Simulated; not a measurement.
## A low-energy model for TaO2 (1T sheet): bands, U and J

Aim: U, U′ and J for the Ta t2g shell of TaO2 (1T sheet).

Main program and level: unnamed code; non-magnetic PBE, then constrained RPA, plane waves, PAW.

Report form: the programs' logs are mostly left out.

## 1. The structure

The cell holds 3 atoms: 1 Ta and 2 O. Cell: a = 3.040 Å, b = 3.040 Å, c = 28.793 Å, α = 90.0°, β = 90.0°, γ = 120.0°. Vacuum lies along c.

The structure was relaxed with PBE. The structure was generated from a model, not taken from a measurement. The runs that relaxed it are not among those shown. The program's search for lower electronic states was switched off, so nothing shows that the state found is the lowest. Spin-orbit coupling is left out unless a step names it. The default PAW set here is soft_2. Its files were made with PBE. The Coulomb interaction is cut off across the vacuum.

## 2. PBE bands and orbital weights

This step: DFT, PBE, plane waves, PAW.

The input, input.yaml:

```yaml
crystal:
  lattice:
    - [0.0, 2.14945937, 2.14945937]
    - [2.14945937, -2.14945937, 0.0]
    - [16.6235821, 16.6235821, -16.6235821]
  atoms:
    - { symbol: Ta, position: [0.0, 0.0, 0.3211981356] }
    - { symbol: O, position: [0.3333333333, 0.6666666667, 0.3602235766] }
    - { symbol: O, position: [0.6666666667, 0.3333333333, 0.2821726945] }
  periodic: [true, true, false]
kpoints:
  mp_grid: { grid: [12, 12, 1] }
  band_path:
    path:
      - [0.0, 0.0, 0.0]
      - [0.5, 0.0, 0.0]
      - [0.33333333, 0.33333333, 0.0]
      - [0.0, 0.0, 0.0]
    npoints: 10
hamiltonian:
  xc: pbe
scf:
  occupations: { method: gaussian, width: 0.08 }
  n_extra_bands: 19
  max_iter: 150
  lower_state_search: "off"
output:
  eigenvalues: true
  forces: true
  stress: true
  fatbands: true
  write_density: true
  write_potential: true
  elf: true
  volumetric_format: npy
```

The run is started by

```sh
dft run input.yaml --threads 4 --pin off --max-ram 14745MiB --backend cpu --events-out ev --progress --plain --runs-dir out
```

Wall time 6.6 s (4 threads of Arm Neoverse V1, shared host); peak memory 0.59 GiB; 24 s of CPU time.

Electronic bands along the path, in eV, zero at the Fermi level:

```csv
point,band 9,band 10,band 11,band 12,band 13,band 14,band 15,band 16
Γ,-7.25,-4.56,-4.07,-4.07,0.14,0.14,1.62,2.74
halfway,-6.72,-6.04,-4.72,-4.04,-0.27,1.44,1.83,3.91
M,-5.95,-5.91,-4.63,-4.52,-0.72,2.47,2.73,5.48
halfway,-5.83,-5.56,-5.49,-4.59,-0.04,2.02,2.16,5.62
K,-6.81,-5.42,-5.42,-4.80,0.94,1.45,1.45,5.69
halfway,-6.76,-5.68,-5.36,-4.04,0.34,0.70,2.38,4.51
Γ,-7.25,-4.56,-4.07,-4.07,0.14,0.14,1.62,2.74
```

Of the projections kept (Ta 5d, O 2p), the largest for each band there; the rest of the weight can lie on other orbitals:

```csv
point,band 9,band 10,band 11,band 12,band 13,band 14,band 15,band 16
Γ,O 2p 0.60,O 2p 0.98,O 2p 0.98,O 2p 0.98,Ta 5d 0.95,Ta 5d 0.95,Ta 5d 0.57,O 2p 0.09
M,O 2p 0.71,O 2p 0.94,O 2p 0.97,O 2p 0.96,Ta 5d 0.67,Ta 5d 0.84,Ta 5d 0.99,Ta 5d 0.63
K,O 2p 0.81,O 2p 0.78,O 2p 0.78,O 2p 0.97,Ta 5d 0.95,Ta 5d 0.69,Ta 5d 0.69,Ta 5d 0.63
Γ,O 2p 0.60,O 2p 0.98,O 2p 0.98,O 2p 0.98,Ta 5d 0.95,Ta 5d 0.95,Ta 5d 0.57,O 2p 0.09
```

Electrostatic potential energy in the ca plane at fractional y = 0.000, with atoms of Ta within 0.2 Å of it. With pseudopotentials it is smooth inside the atoms' cores, unlike the true potential.

Ten even steps from '0' (-47 eV) to '9' (0 eV), each cell a mean:
```
99999999999999999999840000479999999999999999
99999999999999999999863113689999999999999999
99999999999999999999887556889999999999999999
99999999999999999999988778899999999999999999
99999999999999999999987777899999999999999999
99999999999999999999875335789999999999999999
99999999999999999999851001589999999999999999
99999999999999999999740000379999999999999999
```
Columns run along c (16.0 Å, from fractional 0.02 to 0.58 of the cell; values clipped at the 3rd and 97th percentile), rows up along a (3.0 Å). Atoms in or near the plane, at fractional coordinates: Ta at (0.32, 0.00).

Valence density in the ca plane at fractional y = 0.000, with atoms of Ta within 0.2 Å of it. It is the smooth field of the valence electrons, not physical close to the nuclei.

Ten steps, logarithmic in the rise over the least value, from '0' (0.0 e/Å³) to '9' (4.3 e/Å³), each cell a mean:
```
00000000000000000001369999631100000000000000
00000000000000000012347887532100000000000000
00000000000000000013455555543100000000000000
00000000000000000023554444554210000000000000
00000000000000000023454444553200000000000000
00000000000000000012346776442100000000000000
00000000000000000012358998632100000000000000
00000000000000000001369999731000000000000000
```
Columns run along c (16.0 Å, from fractional 0.02 to 0.58 of the cell), rows up along a (3.0 Å). Atoms in or near the plane, at fractional coordinates: Ta at (0.32, 0.00).

## 3. Constrained RPA: Ta t2g, bands v1 to c2, 6×6×1 mesh, medium accuracy

Constrained RPA screens the interaction with every transition except those inside the target bands, which a later many-body model would treat itself.

This step: constrained RPA on PBE, plane waves, PAW.

input.yaml, the sections that differ from step 2:

```yaml
kpoints:
  mp_grid: { grid: [12, 12, 1] }
output:
  crpa:
    kmesh: [6, 6, 1]
    target_bands: [v1, c2]
    projections: [{ species: Ta, l: d, shell: 5, orbitals: [dxz, dyz, dxy] }]
  local_orbitals:
    kmesh: [12, 12, 1]
    orbitals: [{ species: Ta, l: d, shell: 5, orbitals: [dxz, dyz, dxy] }]
    window: { bands: [v1, c2] }
    seedname: lo
# crystal, hamiltonian, scf: as in step 2
```

It took 51 s on 4 threads; peak memory 1.4 GiB.

Numbers from this step:

| Item | Value |
| --- | --- |
| U | 4.341 eV |
| U prime (inter-orbital) | 3.718 eV |
| J | 0.3049 eV |
| bare V | 11.08 eV |
| bare J | 0.4173 eV |
| stated bound on U | 0.01463 eV |
| U over bare V | 0.3918 |
| electrons in the window | 1.000 |
| head of the constrained inverse dielectric matrix | 0.7326 |
| least eigenvalue of the projection's overlap | 0.5744 |
| target functions | 3 |
| bands in the sums | 30 |
| r.m.s. miss of the model bands | 2.06e-4 eV |
| width of the target bands | 3.451 eV |
| weight of the projected orbitals in the window | 0.7892 |

On the Ta t2g shell, screening brings the on-site interaction from 11.1 eV down to U = 4.34 eV.

Kanamori averages over each shell's functions. Crpa shells, by row:

```
site  element  shell  orbitals  U (eV)  U' (eV)  J (eV)  bare V (eV)  bare V' (eV)  bare J (eV)  bound on U (eV)
   1       Ta     5D         3   4.341    3.718  0.3049        11.08         10.18       0.4173          0.01463
```

Density-density elements U_iijj, eV. U matrix, by row:

```csv
orbital,Ta1 dxz,Ta1 dyz,Ta1 dxy
Ta1 dxz,4.341,3.718,3.718
Ta1 dyz,3.718,4.341,3.718
Ta1 dxy,3.718,3.718,4.341
```

Exchange elements U_ijji, eV. J matrix, by row:

```csv
orbital,Ta1 dxz,Ta1 dyz,Ta1 dxy
Ta1 dxz,-,0.305,0.305
Ta1 dyz,0.305,-,0.305
Ta1 dxy,0.305,0.305,-
```

Projected local orbitals of the target window. Electronic bands along the path, in eV, zero at the Fermi level; # counts the bands kept:

```csv
point,#1,#2,#3
Γ,0.14,0.14,1.62
halfway,-0.27,1.44,1.83
M,-0.72,2.47,2.73
halfway,-0.04,2.02,2.16
K,0.94,1.45,1.45
halfway,0.34,0.70,2.38
Γ,0.14,0.14,1.62
```

The same for Kohn-Sham, solved directly:

```csv
point,#1,#2,#3
Γ,0.14,0.14,1.62
M,-0.72,2.47,2.73
K,0.94,1.45,1.45
Γ,0.14,0.14,1.62
```

Onsite levels, by row:

```
orbital  level less Fermi level (eV)
Ta1 dxz                        1.199
Ta1 dyz                        1.199
Ta1 dxy                        1.199
```

Largest distinct elements between sites. Hoppings, by row:

```
   from       to     cell  distance (Å)   t (eV)
Ta1 dxy  Ta1 dxy    0 1 0          3.04  -0.6464
Ta1 dxz  Ta1 dxz   -1 0 0          3.04   0.1915
Ta1 dxy  Ta1 dxz  -1 -1 0          3.04  -0.0826
Ta1 dxz  Ta1 dyz    0 1 0          3.04   0.0691
Ta1 dxy  Ta1 dxy   -1 1 0         5.265  -0.0341
Ta1 dyz  Ta1 dxz   0 -2 0          6.08  -0.0226
Ta1 dxz  Ta1 dxz    3 3 0         9.119  -0.0199
Ta1 dxz  Ta1 dxz  -2 -2 0          6.08   0.0166
Ta1 dxz  Ta1 dxz   1 -1 0         5.265   0.0133
Ta1 dyz  Ta1 dyz   2 -1 0         8.043   0.0123
Ta1 dxz  Ta1 dxz    0 2 0          6.08   0.0093
Ta1 dyz  Ta1 dxy  -1 -2 0         5.265   0.0073
```

## 4. Constrained RPA: Ta t2g + anion p, bands v7 to c2, 6×6×1 mesh, medium accuracy

input.yaml, the sections that differ from step 3:

```yaml
output:
  crpa:
    kmesh: [6, 6, 1]
    target_bands: [v7, c2]
    projections:
      - { species: Ta, l: d, shell: 5, orbitals: [dxz, dyz, dxy] }
      - { species: O, l: p, shell: 2 }
  local_orbitals:
    kmesh: [12, 12, 1]
    orbitals:
      - { species: Ta, l: d, shell: 5, orbitals: [dxz, dyz, dxy] }
      - { species: O, l: p, shell: 2 }
    window: { bands: [v7, c2] }
    seedname: lo
# crystal, kpoints, hamiltonian, scf: as in step 3
```

Wall time 3.4 min (4 threads); peak memory 1.5 GiB.

This step gave:

- U: 6.660 eV
- U prime (inter-orbital): 5.802 eV
- J: 0.4367 eV
- bare V: 12.97 eV
- bare J: 0.5718 eV
- stated bound on U: 0.01908 eV
- U over bare V: 0.5134
- electrons in the window: 13.00
- head of the constrained inverse dielectric matrix: 0.8235
- least eigenvalue of the projection's overlap: 0.6472
- target functions: 9
- bands in the sums: 30
- r.m.s. miss of the model bands: 1.51e-4 eV
- width of the target bands: 11.36 eV
- weight of the projected orbitals in the window: 0.9568

On the Ta t2g shell, screening brings the on-site interaction from 13.0 eV down to U = 6.66 eV.

Kanamori averages over each shell's functions. Crpa shells, by row:

| site | element | shell | orbitals | U (eV) | U' (eV) | J (eV) | bare V (eV) | bare V' (eV) | bare J (eV) | bound on U (eV) |
| --- | --- | --- | --- | --- | --- | --- | --- | --- | --- | --- |
| 1 | Ta | 5D | 3 | 6.66 | 5.802 | 0.4367 | 12.97 | 11.87 | 0.5718 | 0.01908 |
| 2 | O | 2P | 3 | 8.557 | 7.094 | 0.7016 | 18.68 | 16.79 | 0.9214 | 0.0399 |
| 3 | O | 2P | 3 | 8.557 | 7.094 | 0.7016 | 18.68 | 16.79 | 0.9214 | 0.0399 |

Density-density elements U_iijj, eV. U matrix, by row:

```csv
orbital,Ta1 dxz,Ta1 dyz,Ta1 dxy,O2 pz,O2 px,O2 py,O3 pz,O3 px,O3 py
Ta1 dxz,6.66,5.802,5.802,3.706,4.174,3.643,4.174,3.706,3.643
Ta1 dyz,5.802,6.66,5.802,3.377,3.75,3.377,4.174,3.643,3.706
Ta1 dxy,5.802,5.802,6.66,3.643,4.174,3.706,3.75,3.377,3.377
O2 pz,3.706,3.377,3.643,8.557,7.094,7.094,3.132,3.188,3.002
O2 px,4.174,3.75,4.174,7.094,8.557,7.094,3.188,3.132,3.002
O2 py,3.643,3.377,3.706,7.094,7.094,8.557,3.002,3.002,2.877
O3 pz,4.174,4.174,3.75,3.132,3.188,3.002,8.557,7.094,7.094
O3 px,3.706,3.643,3.377,3.188,3.132,3.002,7.094,8.557,7.094
O3 py,3.643,3.706,3.377,3.002,3.002,2.877,7.094,7.094,8.557
```

Exchange elements U_ijji, eV. J matrix, by row:

```
orbital  Ta1 dxz  Ta1 dyz  Ta1 dxy  O2 pz  O2 px  O2 py  O3 pz  O3 px  O3 py
Ta1 dxz        -    0.437    0.437  0.053  0.114  0.011  0.114  0.053  0.011
Ta1 dyz    0.437        -    0.437  0.006  0.027  0.006  0.114  0.011  0.053
Ta1 dxy    0.437    0.437        -  0.011  0.114  0.053  0.027  0.006  0.006
  O2 pz    0.053    0.006    0.011      -  0.702  0.702  0.003  0.006  0.001
  O2 px    0.114    0.027    0.114  0.702      -  0.702  0.006  0.003  0.001
  O2 py    0.011    0.006    0.053  0.702  0.702      -  0.001  0.001  0.001
  O3 pz    0.114    0.114    0.027  0.003  0.006  0.001      -  0.702  0.702
  O3 px    0.053    0.011    0.006  0.006  0.003  0.001  0.702      -  0.702
  O3 py    0.011    0.053    0.006  0.001  0.001  0.001  0.702  0.702      -
```

Projected local orbitals of the target window. Electronic bands along the path, in eV, zero at the Fermi level; # counts the bands kept:

| point | #3 | #4 | #5 | #6 | #7 | #8 | #9 |
| --- | --- | --- | --- | --- | --- | --- | --- |
| Γ | -7.25 | -4.56 | -4.07 | -4.07 | 0.14 | 0.14 | 1.62 |
| halfway | -6.72 | -6.04 | -4.72 | -4.04 | -0.27 | 1.44 | 1.83 |
| M | -5.95 | -5.91 | -4.63 | -4.52 | -0.72 | 2.47 | 2.73 |
| halfway | -5.83 | -5.56 | -5.49 | -4.59 | -0.04 | 2.02 | 2.16 |
| K | -6.81 | -5.42 | -5.42 | -4.80 | 0.94 | 1.45 | 1.45 |
| halfway | -6.76 | -5.68 | -5.36 | -4.04 | 0.34 | 0.70 | 2.38 |
| Γ | -7.25 | -4.56 | -4.07 | -4.07 | 0.14 | 0.14 | 1.62 |

The same for Kohn-Sham, solved directly:

```
point     #3     #4     #5     #6     #7    #8    #9
    Γ  -7.25  -4.56  -4.07  -4.07   0.14  0.14  1.62
    M  -5.95  -5.91  -4.63  -4.52  -0.72  2.47  2.73
    K  -6.81  -5.42  -5.42  -4.80   0.94  1.45  1.45
    Γ  -7.25  -4.56  -4.07  -4.07   0.14  0.14  1.62
```

Onsite levels, by row:

```
orbital  level less Fermi level (eV)
Ta1 dxz                      -0.4561
Ta1 dyz                      -0.4561
Ta1 dxy                      -0.4561
  O2 pz                       -5.213
  O2 px                       -5.213
  O2 py                       -5.213
  O3 pz                       -5.213
  O3 px                       -5.213
  O3 py                       -5.213
```

Largest distinct elements between sites. Hoppings, by row:

```csv
from,to,cell,distance (Å),t (eV)
O2 py,Ta1 dyz,1 1 0,2.084,1.507
Ta1 dyz,Ta1 dyz,-1 0 0,3.04,-0.9322
O3 py,O2 py,1 -1 0,4.168,0.8318
Ta1 dyz,Ta1 dxy,1 1 0,3.04,0.3599
Ta1 dxz,Ta1 dxz,-1 0 0,3.04,0.3075
O2 py,Ta1 dxy,0 1 0,2.084,-0.2413
O3 py,O2 py,-1 -1 0,4.168,-0.1832
O2 pz,O3 pz,0 1 0,2.851,0.1341
O3 py,Ta1 dxy,1 2 0,4.777,-0.1318
O2 pz,O3 px,0 0 0,2.851,0.1232
O2 pz,O3 py,-1 1 0,4.168,0.1131
Ta1 dxy,Ta1 dxy,0 -2 0,6.08,0.0852
```

## 5. The windows together

Times are wall times on 4 threads of Arm Neoverse V1, shared host, good to a factor of about two.

| target | bands | functions | width (eV) | bare V (eV) | U (eV) | U′ (eV) | J (eV) | U/V | time |
| --- | --- | --- | --- | --- | --- | --- | --- | --- | --- |
| Ta t2g | v1–c2 | 3 | 3.45 | 11.08 | 4.34 | 3.72 | 0.30 | 0.39 | 51 s |
| Ta t2g + anion p | v7–c2 | 9 | 11.36 | 12.97 | 6.66 | 5.80 | 0.44 | 0.51 | 3.4 min |

## 6. What came out

```json
{
 "Ta t2g": "U 4.34 eV, U′ 3.72 eV, J 0.30 eV, bare V 11.1 eV",
 "Ta t2g + anion p": "U 6.66 eV, U′ 5.80 eV, J 0.44 eV, bare V 13.0 eV",
 "method": "constrained RPA on non-magnetic PBE, 6×6×1 mesh, static; search for lower states off"
}
```

**Reading.** For Ta t2g, screening cuts the on-site interaction from 11.08 eV to 4.34 eV (39 %), while J goes only from 0.42 eV to 0.30 eV: the monopole is screened far more than the multipoles. U − 2J differs from U′ by +0.01 eV, so the Kanamori relation holds well. U is 1.3 times the width of the target bands. With the window Ta t2g + anion p U becomes 6.66 eV and the bare V 12.97 eV, so U/V goes from 0.39 to 0.51. The parent state is non-magnetic and the interaction static (zero frequency); U depends on the window and the orbitals, so it belongs to this model alone. The bands cross the Fermi level under this constraint, which need not be the crystal's state: magnetic order, correlation or a lattice distortion may open a gap. Spin-orbit coupling, which is strong for atoms this heavy, is left out. A window that holds the anion p bands defines a model with explicit ligands; its U belongs to that model and is not the U of DFT+U.

[Paths, hosts, dates, memory and timing lines, banners, echoed tables and standing remarks are left out of the program output.]

[Logs are printed without paths, hosts, clocks, repeated set-up lines and the standing remarks that a program may print on its own settings, such as how far it seeks lower states.]

[Runs of the session that timed out or met a known fault of the program may be left out.]

[Hosts, paths, dates, database ids (printed as entryN), source tags and the programs' standing remarks are cut or masked in the printed files.]
